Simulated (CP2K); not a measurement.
# Inner-shell spectrum of propanal

Where do the core excitations of propanal lie (C K edge), and which settings decide that?

Main program and level: CP2K 2026.2; linear-response TDDFT with core-valence separation, all-electron GAPW.

**1. The structure**

Bond lengths: C1–C2 1.516 Å, C2–C3 1.505 Å, C3–O4 1.227 Å, C1–H5 1.095 Å, C1–H6 1.094 Å, C1–H7 1.095 Å, C2–H8 1.095 Å, C2–H9 1.094 Å, C3–H10 1.104 Å. Angles: C1–C2–C3 110.3°, C1–C2–H8 110.4°, C1–C2–H9 110.4°, C3–C2–H8 109.1°, C3–C2–H9 108.1°, H8–C2–H9 108.5°, C2–C1–H5 111.1°, C2–C1–H6 110.5°, C2–C1–H7 111.0°, H5–C1–H6 108.3°, H5–C1–H7 107.6°, H6–C1–H7 108.3°, C2–C3–O4 123.3°, C2–C3–H10 115.9°.

**2. Geometry**

The start structure is a rough guess, built from the bonding pattern.

File run.inp:

```
&GLOBAL
  PROJECT mol
  RUN_TYPE GEO_OPT
  PRINT_LEVEL LOW
  PREFERRED_DIAG_LIBRARY SCALAPACK
&END GLOBAL
&MOTION
  &GEO_OPT
    OPTIMIZER BFGS
    MAX_ITER 60
    MAX_FORCE 6.0E-4
    MAX_DR 6.0E-3
    RMS_DR 3.0E-3
  &END GEO_OPT
&END MOTION
&FORCE_EVAL
  &DFT
    BASIS_SET_FILE_NAME BASIS_MOLOPT_UZH
    POTENTIAL_FILE_NAME POTENTIAL_UZH
    CHARGE 0
    &MGRID
      CUTOFF 320
      REL_CUTOFF 40
    &END MGRID
    &SCF
      EPS_SCF 1.0E-6
      MAX_SCF 60
    &END SCF
    &XC
      &XC_FUNCTIONAL PBE
      &END XC_FUNCTIONAL
    &END XC
  &END DFT
  &SUBSYS
    &CELL
      ABC 12 12 12
      PERIODIC XYZ
    &END CELL
    &TOPOLOGY
      &CENTER_COORDINATES
      &END CENTER_COORDINATES
    &END TOPOLOGY
    &COORD
      C    -1.103300   -0.235900   -0.238700
      C     0.110400    0.591200    0.135700
      C     1.340500   -0.274500    0.175400
      O     2.371800   -0.008100   -0.433500
      H    -1.273500   -1.037000    0.488200
      H    -1.998700    0.392200   -0.272500
      H    -0.972000   -0.701800   -1.221000
      H     0.261900    1.395600   -0.591000
      H    -0.022800    1.038200    1.125600
      H     1.285700   -1.160000    0.831800
    &END COORD
    &KIND C
      BASIS_SET TZV2P-MOLOPT-PBE-GTH-q4
      POTENTIAL GTH-PBE-q4
    &END KIND
    &KIND O
      BASIS_SET TZV2P-MOLOPT-PBE-GTH-q6
      POTENTIAL GTH-PBE-q6
    &END KIND
    &KIND H
      BASIS_SET TZV2P-MOLOPT-PBE-GTH-q1
      POTENTIAL GTH-PBE-q1
    &END KIND
  &END SUBSYS
&END FORCE_EVAL
```

Started as:

```sh
OMP_NUM_THREADS=2 cp2k.psmp -i run.inp -o run.out
```

Numbers of over 12 decimals in the logs are rounded to 6 here.

The log of the run:

```text
 [... set-up and first SCF ...]
    14 DIIS/Diag.  0.12E-05    1.1     0.00000092       -36.6466328117 -1.17E-11
  *** SCF run converged in    14 steps ***
  Electronic density on regular grids:        -23.9999999733        0.0000000267
  Core density on regular grids:               23.9999999985       -0.0000000015
  Total charge density on r-space grids:        0.0000000252
  Total charge density g-space grids:           0.0000000252
  Overlap energy of the core charge distribution:               1.96151e-06
[...]
Total charge density on r-space grids:        0.0000000347
  Total charge density g-space grids:           0.0000000347
  Overlap energy of the core charge distribution:               1.75104e-06
  Self energy of the core charge distribution:                -89.974636
  Core Hamiltonian energy:                                     27.301942
  Hartree energy:                                              36.869792
  Exchange-correlation energy:                                -10.844931
  Total energy:                                               -36.647831
 ENERGY| Total FORCE_EVAL ( QS ) energy [hartree]            -36.647831
```

The job ended after 2.7 min (2 threads of Arm Neoverse V1, shared host; peak memory 1 GiB; 4.6 min of CPU time).

The optimisation converged. Bond lengths (Å): C1–C2 1.536, C2–C3 1.509, C3–O4 1.221, C–H 1.097 to 1.122.

**3. C K edge, PBEh(45%), aug-cc-pVDZ**

One atom of each bonding pattern is excited: C1 (bonded to C and 3 H), C2 (bonded to 2 C and 2 H) and C3 (bonded to C, O and H).

File run.inp:

```
&GLOBAL
  PROJECT mol
  RUN_TYPE ENERGY
  PRINT_LEVEL LOW
  PREFERRED_DIAG_LIBRARY SCALAPACK
&END GLOBAL
&FORCE_EVAL
  &DFT
    BASIS_SET_FILE_NAME EMSL_BASIS_SETS
    POTENTIAL_FILE_NAME POTENTIAL
    AUTO_BASIS RI_XAS MEDIUM
    CHARGE 0
    &MGRID
      CUTOFF 300
      REL_CUTOFF 50
      NGRIDS 5
    &END MGRID
    &QS
      METHOD GAPW
    &END QS
    &POISSON
      PERIODIC NONE
      PSOLVER WAVELET
    &END POISSON
    &SCF
      SCF_GUESS ATOMIC
      EPS_SCF 1.0E-07
      MAX_SCF 60
    &END SCF
    &XC
      &XC_FUNCTIONAL
        &HYB_GGA_XC_PBEH
          _BETA 0.45
        &END HYB_GGA_XC_PBEH
      &END XC_FUNCTIONAL
      &HF
        FRACTION 0.45
        &MEMORY
          MAX_MEMORY 3600
        &END MEMORY
      &END HF
    &END XC
    &XAS_TDP
      &DONOR_STATES
        DEFINE_EXCITED BY_INDEX
        ATOM_LIST 1 2 3
        STATE_TYPES 1s 1s 1s
        N_SEARCH 4
        LOCALIZE
      &END DONOR_STATES
      TAMM_DANCOFF T
      N_EXCITED 30
      GRID C 150 200
      &KERNEL
        RI_REGION 3
        &XC_FUNCTIONAL
          &HYB_GGA_XC_PBEH
            _BETA 0.45
          &END HYB_GGA_XC_PBEH
        &END XC_FUNCTIONAL
        &EXACT_EXCHANGE
          FRACTION 0.45
        &END EXACT_EXCHANGE
      &END KERNEL
    &END XAS_TDP
    &LOCALIZE
    &END LOCALIZE
  &END DFT
  &SUBSYS
    &CELL
      ABC 13 13 13
      PERIODIC NONE
    &END CELL
    &TOPOLOGY
      &CENTER_COORDINATES
      &END CENTER_COORDINATES
    &END TOPOLOGY
    &COORD
      C    -1.115655   -0.251006   -0.245637
      C     0.113425    0.594362    0.121950
      C     1.367419   -0.242077    0.180696
      O     2.391874   -0.022064   -0.446217
      H    -1.268968   -1.069976    0.471642
      H    -2.022304    0.367201   -0.243550
      H    -1.008536   -0.692077   -1.245501
      H     0.269293    1.422193   -0.581399
      H    -0.033359    1.026088    1.127933
      H     1.306810   -1.132644    0.860083
    &END COORD
    &KIND C
      BASIS_SET aug-cc-pVDZ
      POTENTIAL ALL
    &END KIND
    &KIND O
      BASIS_SET aug-cc-pVDZ
      POTENTIAL ALL
    &END KIND
    &KIND H
      BASIS_SET aug-cc-pVDZ
      POTENTIAL ALL
    &END KIND
  &END SUBSYS
&END FORCE_EVAL
```

The log of the run:

```text
[banner, memory and clock lines left out]
 [... set-up lines ...]
 [... banner ...]
 TOTAL NUMBERS AND MAXIMUM NUMBERS
  Total number of            - Atomic kinds:                                   3
                             - Atoms:                                         10
                             - Shell sets:                                    62
                             - Shells:                                        66
                             - Primitive Cartesian functions:                110
                             - Cartesian basis functions:                    154
                             - Spherical basis functions:                    146
  Maximum angular momentum of the orbital basis functions:                     2
 SCF PARAMETERS         Density guess:                                    ATOMIC
                        max_scf:                                              60
                        max_scf_history:                                       0
                        max_diis:                                              4
                        eps_scf:                                        1.00E-07
                        eps_scf_history:                                0.00E+00
                        eps_diis:                                       1.00E-01
                        eps_eigval:                                     1.00E-05
                        level_shift [a.u.]:                             0.000000
                        Mixing method:                           DIRECT_P_MIXING
                        No outer SCF
 Extrapolation method: initial_guess
 Number of electrons:                                                         32
 Number of occupied orbitals:                                                 16
 Number of molecular orbitals:                                                16
 Number of orbital functions:                                                146
 Number of independent orbital functions:                                    146
 SCF WAVEFUNCTION OPTIMIZATION
  Step     Update method      Time    Convergence         Total energy    Change
     1 P_Mix/Diag. 0.40E+00    9.2     0.49397705      -193.7819744140 -1.94E+02
     2 P_Mix/Diag. 0.40E+00    2.8     0.31516432      -193.3005673248  4.81E-01
     3 P_Mix/Diag. 0.40E+00    2.7     0.19347757      -193.1059414115  1.95E-01
     4 P_Mix/Diag. 0.40E+00    2.9     0.11720816      -193.0251791196  8.08E-02
     5 P_Mix/Diag. 0.40E+00    2.8     0.07075887      -192.9900927923  3.51E-02
     6 DIIS/Diag.  0.43E-02    2.8     0.04897973      -192.9739973837  1.61E-02
     7 DIIS/Diag.  0.12E-02    2.8     0.00038172      -192.9572348373  1.68E-02
     8 DIIS/Diag.  0.80E-03    2.8     0.00176368      -192.9572376080 -2.77E-06
     9 DIIS/Diag.  0.91E-03    2.8     0.00064473      -192.9572396589 -2.05E-06
    10 DIIS/Diag.  0.39E-03    2.7     0.00027064      -192.9572401280 -4.69E-07
    11 DIIS/Diag.  0.47E-04    2.7     0.00001966      -192.9572402336 -1.06E-07
    12 DIIS/Diag.  0.10E-04    2.7     0.00000799      -192.9572402366 -2.97E-09
    13 DIIS/Diag.  0.59E-05    2.7     0.00000335      -192.9572402367 -1.63E-10
    14 DIIS/Diag.  0.44E-05    2.9     0.00000211      -192.9572402367 -1.44E-11
    15 DIIS/Diag.  0.54E-06    2.8     0.00000037      -192.9572402368 -9.92E-12
    16 DIIS/Diag.  0.20E-06    2.8     0.00000012      -192.9572402368  0.00E+00
    17 DIIS/Diag.  0.80E-07    2.9     0.00000007      -192.9572402368 -5.68E-14
  *** SCF run converged in    17 steps ***
  Electronic density on regular grids:        -24.5308766882        7.4691233118
  Core density on regular grids:               32.0000000000       -0.0000000000
  Hard and soft densities (Lebedev):         -158.4259866813     -150.9568630294
  Total Rho_soft + Rho1_hard - Rho1_soft      -32.0000003401
  Total charge density (r-space):              -0.0000003401
  Total Rho_soft + Rho0_soft (g-space):        -0.0000003990
  Overlap energy of the core charge distribution:               5.4116e-06
  Self energy of the core charge distribution:               -168.711204
  Core Hamiltonian energy:                                    -25.622173
  Hartree energy:                                              60.199184
  Exchange-correlation energy:                                 -6.598648
  Hartree-Fock Exchange energy:                               -11.634670
  GAPW| Exc from hard and soft atomic rho1:                    -8.613664
  GAPW| local Eh = 1 center integrals:                        -31.976071
  Total energy:                                              -192.957240
  !===========================================================================!
  !                              XAS TDP                                      !
  !    Starting TDDFPT driven X-rays absorption spectroscopy calculations     !
  !===========================================================================!
  # Create and initialize the XAS_TDP environment
 LOCALIZE| The spread relative to a set of orbitals is computed
 LOCALIZE| Orbitals to be localized: Those with index between          1 and        4
 LOCALIZE| Spread defined by the Berry phase operator
 LOCALIZE| Optimal unitary transformation generated by Jacobi algorithm
  XAS_TDP| Reference calculation: Restricted Closed-Shell Kohn-Sham
  XAS_TDP| Tamm-Dancoff Approximation (TDA): On
  XAS_TDP| Transition Dipole Representation: VELOCITY
  XAS_TDP| EPS_PGF_XAS: 1.0E-05 (= EPS_PGF_ORB)
  XAS_TDP| EPS_FILTER: 1.0E-10
  XAS_TDP| Radial Grid(s) Info: Kind,  na,  nr
                                   C, 150, 200
  XAS_TDP| RI Region's Radius:  3.00 Ang
  XAS_TDP| XC Kernel Functional(s) used for the kernel:
 [... set-up lines ...]
  XAS_TDP| Exact Exchange Kernel: Yes
  EXACT_EXCHANGE| Scale: 0.450
  EXACT_EXCHANGE| Potential : Coulomb
  EXACT_EXCHANGE| EPS_SCREENING: 1.0E-08
  XAS_TDP| Overlap matrix occupation:  1.00
  # Localizing core orbitals for better identification
    Spread Functional     sum_in -w_i ln(|z_in|^2)    sum_in w_i(1-|z_in|^2)
                          sum_in w_i(1-|z_in|^2)/n
    Initial Spread (Berry) :                 0.3564766230        0.3561117875
                                             0.0890279469
    Localization by iterative Jacobi rotation
    Localization  for spin   1 converged in      2 iterations
    Spread Functional     sum_in -w_i ln(|z_in|^2)    sum_in w_i(1-|z_in|^2)
                          sum_in w_i(1-|z_in|^2)/n
    Total Spread (Berry) :                   0.3487166789        0.3483689663
                                             0.0870922416
  # Diagonalize localized MOs wrt the KS matrix in the subspace of each excited
    atom for better donor state identification.
  # Assign the relevant subset of the    4  lowest energy MOs to excited atoms
                    Associated    Associated        Distance to   MO spread (Ang^2)
  Spin  MO index    atom index     atom kind    MO center (Ang)   -w_i ln(|z_ij|^2)
     1         2             3             C          1.059E-04           2.755E-02
     1         3             2             C          1.587E-05           2.756E-02
     1         4             1             C          5.108E-06           2.756E-02
  # Integrating the xc kernel on the atomic grids ...
      Excited atom, natoms in RI_REGION:
                 1                    9
                 2                   10
                 3                    9
  # Computing the RI 3-center Coulomb integrals ...
  # Computing the RI 3-center Exchange integrals for batch    1(/   2) of 2 atoms of kind: C
  # Start of calculations for donor state of type 1s for atom   2 of kind C
    The following localized MO(s) have been associated with the donor state(s)
    based on the overlap with the components of a minimal STO basis:
                                             Spin   MO index     overlap(sum)
                                                1          3          0.98962
    The next best overlap for spin 1 is 0.00000 for MO with index    1
    Mulliken population analysis retricted to the associated MO(s) yields:
                                                  Spin  MO index     charge
                                                     1         3      0.989
    Calculations done:
    First singlet XAS excitation energy (eV):                282.876336
  # Start of calculations for donor state of type 1s for atom   3 of kind C
    The following localized MO(s) have been associated with the donor state(s)
    based on the overlap with the components of a minimal STO basis:
                                             Spin   MO index     overlap(sum)
                                                1          2          0.99501
    The next best overlap for spin 1 is 0.00000 for MO with index    1
    Mulliken population analysis retricted to the associated MO(s) yields:
                                                  Spin  MO index     charge
                                                     1         2      0.995
    Calculations done:
    First singlet XAS excitation energy (eV):                281.588237
  # Computing the RI 3-center Exchange integrals for batch    2(/   2) of 1 atoms of kind: C
  # Start of calculations for donor state of type 1s for atom   1 of kind C
    The following localized MO(s) have been associated with the donor state(s)
    based on the overlap with the components of a minimal STO basis:
                                             Spin   MO index     overlap(sum)
                                                1          4          0.99108
    The next best overlap for spin 1 is 0.00000 for MO with index    1
    Mulliken population analysis retricted to the associated MO(s) yields:
                                                  Spin  MO index     charge
                                                     1         4      0.991
    Calculations done:
    First singlet XAS excitation energy (eV):                283.476564
  !===========================================================================!
  !     End of TDDFPT driven X-rays absorption spectroscopy calculations      !
  !===========================================================================!
 ENERGY| Total FORCE_EVAL ( QS ) energy [hartree]           -192.957240
```

The job ended after 70 s (2 threads; peak memory 1.5 GiB).

146 basis functions. The leading line of an atom is its first one with 35 % of the strongest within 2.5 eV of its lowest line over the strength cut. The first lines with a strength over 0.0015, states within 0.01 eV together:

```csv
atom,energy (eV),states,"strength, one atom"
C1 (bonded to C and 3 H),283.48,1,0.0015
,284.04,1,0.0115
,284.63,1,0.0195
,284.73,1,0.0187
,285.16,1,0.0045
,285.84,1,0.0055
,285.88,1,0.0048
C2 (bonded to 2 C and 2 H),284.19,1,0.0134
,284.80,1,0.0180
,285.58,1,0.0058
,286.04,1,0.0061
,286.19,1,0.0038
,286.48,1,0.0026
,286.62,1,0.0059
"C3 (bonded to C, O and H)",281.59,1,0.0696
,286.50,1,0.0158
,287.33,1,0.0021
,287.60,1,0.0019
,288.37,1,0.0022
,288.74,1,0.0036
,288.86,1,0.0037
```

On this uncorrected scale the thresholds (GW2X ionisation energy less its shift, from the run below) lie at C1 286.2, C2 286.4 and C3 288.6 eV; lines above them are discretised continuum.

Broadened with Gaussians of full width 0.5 eV, alike atoms added (oscillator strength per eV; rows of zeros left out):

```csv
E (eV),sum,C1,C2,C3
281.00,0.003,0.000,0.000,0.003
281.25,0.037,0.000,0.000,0.037
281.50,0.120,0.000,0.000,0.120
281.75,0.098,0.000,0.000,0.098
282.00,0.020,0.000,0.000,0.020
282.25,0.001,0.000,0.000,0.001
283.25,0.002,0.002,0.000,0.000
283.50,0.004,0.004,0.000,0.000
283.75,0.013,0.010,0.003,0.000
284.00,0.039,0.022,0.017,0.000
284.25,0.049,0.023,0.025,0.000
284.50,0.073,0.052,0.021,0.000
284.75,0.101,0.067,0.034,0.000
285.00,0.054,0.031,0.024,0.000
285.25,0.019,0.010,0.009,0.000
285.50,0.019,0.007,0.011,0.000
285.75,0.031,0.018,0.013,0.000
286.00,0.042,0.022,0.018,0.002
286.25,0.053,0.019,0.019,0.014
286.50,0.061,0.012,0.020,0.030
286.75,0.058,0.018,0.025,0.015
287.00,0.100,0.052,0.045,0.003
287.25,0.129,0.061,0.063,0.005
287.50,0.084,0.030,0.048,0.006
287.75,0.029,0.007,0.018,0.004
288.00,0.016,0.005,0.008,0.002
288.25,0.032,0.015,0.012,0.005
288.50,0.040,0.018,0.011,0.010
288.75,0.041,0.013,0.012,0.016
289.00,0.058,0.022,0.023,0.013
289.25,0.076,0.018,0.043,0.014
289.50,0.052,0.004,0.030,0.018
289.75,0.034,0.002,0.008,0.024
290.00,0.025,0.003,0.004,0.019
290.25,0.010,0.002,0.002,0.006
290.50,0.009,0.001,0.003,0.005
290.75,0.014,0.004,0.006,0.005
291.00,0.016,0.004,0.004,0.007
291.25,0.031,0.003,0.006,0.023
291.50,0.068,0.006,0.013,0.049
291.75,0.059,0.008,0.014,0.037
292.00,0.026,0.006,0.012,0.008
292.25,0.027,0.005,0.019,0.002
```

[end of part 1 of 2]

[Banner, clock and machine lines of the logs are left out without a mark of their own.]

[Logs are printed without paths, hosts, clocks, repeated set-up lines and the standing remarks that a program may print on its own settings, such as how far it seeks lower states.]

[Hosts, paths, dates, database ids (printed as entryN), source tags and the programs' standing remarks are cut or masked in the printed files.]
